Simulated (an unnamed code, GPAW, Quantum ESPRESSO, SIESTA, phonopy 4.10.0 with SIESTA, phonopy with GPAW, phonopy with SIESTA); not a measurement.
# TaO2 (P-6m2): zone-centre modes from displaced atoms, part 2 of 2

Aim: the zone-centre modes of TaO2 (P-6m2) from the forces on displaced atoms, in more than one program.

GPAW 26.7.0; DFT LDA, scalar-relativistic, plane waves, GPAW PAW setups (first level; the others are named where they enter).

So far. Step 5 (Displaced cells, GPAW LDA): The largest force components lie between 0.48 and 0.73 eV/Å. Step 6 (Force constants by phonopy, GPAW LDA): The lowest optical mode at Γ is imaginary, 145i cm⁻¹.

## 10. Relaxing the atoms, SIESTA LDA DZP

The cell is kept, and the atoms are brought to rest at this level, so that the force constants belong to its own geometry. Strictly confined atomic orbitals (DZP) keep the basis small; forces then carry an error of the basis and a ripple from the real-space grid.

This step: DFT LDA, numerical atomic orbitals (DZP), PseudoDojo norm-conserving pseudopotentials converted to PSML (SIESTA 5.4.2).

Contents of relax.py:

```python
import os
import numpy as np
from ase.io import read, write
from ase.units import Rydberg
from ase.calculators.siesta import Siesta
from ase.calculators.siesta.parameters import Species
from ase.constraints import FixSymmetry
from ase.optimize import BFGS

def calculator(label):
    return Siesta(label='siesta', directory=label, command='mpirun -n 2 siesta < PREFIX.fdf > PREFIX.out', xc='PW92', basis_set='DZP',
                  energy_shift=0.002 * Rydberg, mesh_cutoff=800 * Rydberg, spin='non-polarized', pseudo_path=os.path.abspath('pseudo'), symlink_pseudos=True,
                  species=[Species(symbol=e, basis_set='DZP', pseudopotential=e + '.psml') for e in ['Ta', 'O']],
                  fdf_arguments={'kgrid.MonkhorstPack': ['18 0 0 0.0', '0 18 0 0.0', '0 0 1 0.0'], 'SCF.DM.Tolerance': 1e-6, 'MaxSCFIterations': 200, 'SCF.MustConverge': True,
                                 'ElectronicTemperature': '0.1 eV', 'SCF.Mixer.Weight': 0.2, 'SCF.Mixer.History': 8, 'Diag.ParallelOverK': True,
                                 'Grid.CellSampling': ['0.5 0.5 0.0', '0.5 0.0 0.5', '0.0 0.5 0.5']})

atoms = read('POSCAR')
atoms.set_constraint(FixSymmetry(atoms, symprec=1e-3))
atoms.calc = calculator('relax')
opt = BFGS(atoms, trajectory='relax.traj')
if not opt.run(fmax=0.002, steps=80):
    raise RuntimeError('relaxation not converged')
print('cell', atoms.cell.cellpar().round(4), 'volume per atom', round(atoms.get_volume() / len(atoms), 4))
```

Contents of POSCAR:

```
Ta O 
 1.0000000000000000
     2.9600020920006469    0.0000000000000000    0.0000000000000000
    -1.4800010210003236    2.5634370213614002    0.0000000000000000
     0.0000000000000000    0.0000000000000000   20.0000000000000000
 Ta  O  
   1   2
Direct
  0.3333333333333333  0.6666666666666666  0.5000000000000000
  0.6666666666666666  0.3333333333333334  0.5577145000000000
  0.6666666666666666  0.3333333333333334  0.4422855000000001
```

Started as:

```console
> python relax.py
```

Log:

```text
[clock times left out]
Step          Energy          fmax
BFGS:    0    -2673.151024        0.411267
BFGS:    1    -2673.154780        0.228787
BFGS:    2    -2673.156506        0.007083
BFGS:    3    -2673.156508        0.000064
cell [  2.96   2.96  20.    90.    90.   120.  ] volume per atom 50.5852
```

The steps of the relaxation:

```csv
step,energy less that of the first step (eV),largest force (eV/Å)
1,0.0000,0.4113
2,-0.0038,0.2288
3,-0.0055,0.0071
4,-0.0055,0.0001
```

The atoms that moved most (Å):

```csv
atom,dx,dy,dz,length
O3,0.000,0.000,-0.013,0.013
O2,0.000,0.000,0.013,0.013
```

Final coordinates:

```
Ta O
1.0
     2.96000    0.00000    0.00000
    -1.48000    2.56344    0.00000
     0.00000    0.00000   20.00000
Ta O
1 2
Direct
  0.33333 0.66667 0.50000
  0.66667 0.33333 0.55839
  0.66667 0.33333 0.44161
```

The free energy falls by 1.8 meV an atom, and the optimiser's largest gradient ends at 6.4e-5 eV/Å.

## 11. Displaced cells, SIESTA LDA DZP

In this tall cell the chosen directions point almost along c, so the in-plane shifts are only some thousandths of an Å and the in-plane and shear modes carry more noise.

Contents of forces.py:

```python
import os
import numpy as np
from ase.io import read, write
from ase.units import Rydberg
from ase.calculators.siesta import Siesta
from ase.calculators.siesta.parameters import Species
from glob import glob

def calculator(label):
    return Siesta(label='siesta', directory=label, command='mpirun -n 2 siesta < PREFIX.fdf > PREFIX.out', xc='PW92', basis_set='DZP',
                  energy_shift=0.002 * Rydberg, mesh_cutoff=800 * Rydberg, spin='non-polarized', pseudo_path=os.path.abspath('pseudo'), symlink_pseudos=True,
                  species=[Species(symbol=e, basis_set='DZP', pseudopotential=e + '.psml') for e in ['Ta', 'O']],
                  fdf_arguments={'kgrid.MonkhorstPack': ['18 0 0 0.0', '0 18 0 0.0', '0 0 1 0.0'], 'SCF.DM.Tolerance': 1e-6, 'MaxSCFIterations': 200, 'SCF.MustConverge': True,
                                 'ElectronicTemperature': '0.1 eV', 'SCF.Mixer.Weight': 0.2, 'SCF.Mixer.History': 8, 'Diag.ParallelOverK': True,
                                 'Grid.CellSampling': ['0.5 0.5 0.0', '0.5 0.0 0.5', '0.0 0.5 0.5']})

forces = []
for name in sorted(glob('POSCAR-*')):
    atoms = read(name, format='vasp')
    atoms.calc = calculator(name.replace('POSCAR', 'disp'))
    forces.append(atoms.get_forces())
    print(name, 'energy', round(atoms.get_potential_energy(), 6), 'eV  largest force', round(float(abs(forces[-1]).max()), 5), 'eV/A', flush=True)
np.save('forces.npy', np.array(forces))
```

Contents of POSCAR:

```
Ta O 
 1.0000000000000000
     2.9600020920006469    0.0000000000000000    0.0000000000000000
    -1.4800010210003236    2.5634370213614002    0.0000000000000000
     0.0000000000000000    0.0000000000000000   20.0000000000000000
 Ta  O  
   1   2
Direct
  0.3333333333333332  0.6666666666666666  0.5000000000000000
  0.6666666666666665  0.3333333333333333  0.5583882999999999
  0.6666666666666665  0.3333333333333333  0.4416117000000000
```

Contents of displace.py:

```python
import phonopy
from phonopy.interface.calculator import read_crystal_structure, write_supercells_with_displacements

cell, info = read_crystal_structure('POSCAR', interface_mode='vasp')
ph = phonopy.Phonopy(cell, supercell_matrix=[1, 1, 1], primitive_matrix='P')
ph.generate_displacements(distance=0.02)
write_supercells_with_displacements('vasp', ph.supercell, ph.supercells_with_displacements)
ph.save('phonopy_disp.yaml')
print(len(ph.supercells_with_displacements), 'displaced supercells of', len(ph.supercell), 'atoms')
```

Started as:

```console
> python displace.py
> python forces.py
```

Log:

```text
POSCAR-001 energy -2673.080956 eV  largest force 0.75859 eV/A
POSCAR-002 energy -2673.081693 eV  largest force 0.47361 eV/A
POSCAR-003 energy -2673.085546 eV  largest force 0.49354 eV/A
```

Numbers from this step:

- net force left over, by displaced cell: 2.00e-4, 1.50e-4, 9.70e-4 eV/Å

The largest force components lie between 0.47 and 0.76 eV/Å.

## 12. Force constants by phonopy, SIESTA LDA DZP

Contents of phonons.py:

```python
import numpy as np
import phonopy

ph = phonopy.load('phonopy_disp.yaml', produce_fc=False, is_nac=False)
f = np.load('forces.npy')
ph.forces = f - f.mean(axis=1, keepdims=True)
ph.produce_force_constants()
ph.symmetrize_force_constants()
ph.run_qpoints([[0, 0, 0]])
print('THz', np.round(ph.qpoints.frequencies[0], 3))
ph.set_irreps([0, 0, 0], degeneracy_tolerance=0.05)
ph.show_irreps()
```

Started as:

```console
> python phonons.py
```

Log:

```text
THz [-2.824 -2.824 -0.    -0.     0.    10.15  10.15  18.567 21.294]

-------------------------------
  Irreducible representations
-------------------------------
q-point: [0. 0. 0.]
Point group: -6m2
Point group at q-point: -6m2

Original rotation matrices:

     1         2         3         4         5         6
 --------  --------  --------  --------  --------  --------
  1  0  0  -1  1  0   0 -1  0   1  0  0  -1  1  0   0 -1  0
  0  1  0  -1  0  0   1 -1  0   0  1  0  -1  0  0   1 -1  0
  0  0  1   0  0 -1   0  0  1   0  0 -1   0  0  1   0  0 -1

     7         8         9        10        11        12
 --------  --------  --------  --------  --------  --------
[...]
Transformation matrix:

 1.000 -0.000  0.000
 0.000  1.000  0.000
 0.000  0.000  1.000

Rotation matrices after transformation matrix:

     E        S3        C3        sgh       C3        S3
 --------  --------  --------  --------  --------  --------
[...]
C'2       sgv       C'2       sgv       C'2       sgv
 --------  --------  --------  --------  --------  --------
[...]
-1  0  0   1 -1  0   0  1  0  -1  0  0   1 -1  0   0  1  0
  0  0 -1   0  0  1   0  0 -1   0  0  1   0  0 -1   0  0  1

Character table:

  1 (  -2.824): E'
    ( 2,   0.0) ( 1, 180.0) ( 1, 180.0) ( 2,   0.0) ( 1, 180.0) ( 1, 180.0)
    ( 0,   0.0) ( 0,   0.0) ( 0,   0.0) ( 0,   0.0) ( 0,   0.0) ( 0,   0.0)

  3 (  -0.000): Not found. Try adjusting tolerance value in IRREPS.
    ( 3,   0.0) ( 2, 180.0) ( 0,   0.0) ( 1,   0.0) ( 0,   0.0) ( 2, 180.0)
[...]
6 (  10.150): E''
[...]
8 (  18.567): A2''
[...]
9 (  21.294): A1'
    ( 1,   0.0) ( 1,   0.0) ( 1,   0.0) ( 1,   0.0) ( 1,   0.0) ( 1,   0.0)
    ( 1,   0.0) ( 1,   0.0) ( 1,   0.0) ( 1,   0.0) ( 1,   0.0) ( 1,   0.0)
```

Worked out from the results:

```
highest optical zone-centre mode (no LO-TO term) : 710.3 cm⁻¹
lowest optical zone-centre mode                  : -94.2 cm⁻¹
```

No LO-TO term; unit eigenvectors of the mass-weighted matrix. The modes at Γ (shares of kinetic energy by element, %) (negative means imaginary):

```csv
mode,frequency (cm⁻¹),Ta %,O %
1,-94.2,15,85
2,-94.2,15,85
3,0.0,85,15
4,0.0,85,15
5,0.0,85,15
6,338.6,0,100
7,338.6,0,100
8,619.3,15,85
9,710.3,0,100
```

Displacements in mode 2 (-94.2 cm⁻¹), the largest set to 1:
```
Ta1 -0.05 -0.18  0.00
O2   0.27  1.00  0.00
O3   0.27  1.00  0.00
```

Displacements in mode 9 (710.3 cm⁻¹), the largest set to 1:
```
Ta1  0.00  0.00  0.00
O2   0.00  0.00  1.00
O3   0.00  0.00 -1.00
```

The highest optical mode goes from 715 cm⁻¹ in the first level to 710 cm⁻¹ in the same cell.

## 13. Side by side: GPAW LDA 650 and SIESTA LDA DZP

Modes are matched by rank at each shared wavevector, so modes of unlike symmetry can be paired where their order differs.

Worked out from the results:

```
root-mean-square difference : 29.94 cm⁻¹
largest difference          : 51.18 cm⁻¹
```

Mode numbers are those of the first run; the acoustic modes at Γ are left out. Frequencies side by side, by row:

```csv
q (reciprocal lattice),mode,GPAW LDA 650 (cm⁻¹),SIESTA LDA DZP (cm⁻¹)
0 0 0,1,-145.4,-94.2
0 0 0,2,-145.4,-94.2
0 0 0,6,340.1,338.6
0 0 0,7,340.1,338.6
0 0 0,8,609,619.3
0 0 0,9,715.4,710.3
```

The largest difference on the solved modes is 51.2 cm⁻¹, 7.2 % of the first level's highest frequency, between 145i and 94i cm⁻¹ as paired by rank.

## 14. All levels side by side

Results are set side by side.

Optical modes at the zone centre, no LO-TO term. Levels:

```csv
level,volume (Å³/atom),highest (cm⁻¹),median (cm⁻¹),lowest optical (cm⁻¹),imaginary modes
GPAW LDA 650,50.59,715.4,340.1,-145.4,2
SIESTA LDA DZP,50.59,710.3,338.6,-94.2,2
```

The highest mode spans 710.3 to 715.4 cm⁻¹ over the rows.

## 15. Summary of results

| Quantity | Value |
| --- | --- |
| space group after relaxation | P-6m2 |
| highest and lowest optical mode, GPAW LDA 650 | 715 and -145 cm⁻¹ |
| highest and lowest optical mode, SIESTA LDA DZP | 710 and -94 cm⁻¹ |
| highest optical zone-centre mode (no LO-TO term) (first level) | 715.4 cm⁻¹ |

In words: With GPAW LDA the optical modes of TaO2 at the zone centre run from 145i to 715 cm⁻¹, so the structure is a saddle point at this level. In the first level's cell, SIESTA LDA DZP misses GPAW LDA 650 by 4.2 % of its highest frequency (root mean square). Imaginary modes count as negative numbers here; near zero a small change of the force constants moves a frequency far, so these shares overstate differences in soft modes and another measure could rank the levels otherwise. Where modes are paired by rank, a crossing of modes can hide larger changes than these shares show. No phonons were obtained from Quantum ESPRESSO LDA. Every level has imaginary modes at the zone centre, so this structure is a saddle point. These are harmonic frequencies at zero temperature: anharmonic shifts and linewidths and thermal expansion are left out. Spin-orbit coupling is left out, which can matter for the heavy elements here. The sheet is repeated along c with vacuum between and no cut of the Coulomb interaction. In a metal the frequencies hang on the k mesh and the smearing, most of all near Kohn anomalies. The runs are without spin polarisation, although the cell has an odd electron count or an open d or f shell, so a magnetic state was not tested. The unnamed code's run uses PAW files made for PBE under another functional. The sheet was typed on a prototype. The electrons are smeared by 0.1 eV in the forces, which acts like an electron temperature; in a metal or semimetal, modes can move by several per cent with it and with the k mesh.

[Host names and launcher messages were left out of these logs when they were recorded.]

[Logs are printed without paths, hosts, clocks, repeated set-up lines and the standing remarks that a program may print on its own settings, such as how far it seeks lower states.]

[Hosts, paths, dates, database ids (printed as entryN), source tags and the programs' standing remarks are cut or masked in the printed files.]

[This study's Quantum ESPRESSO runs used version 7.5.]
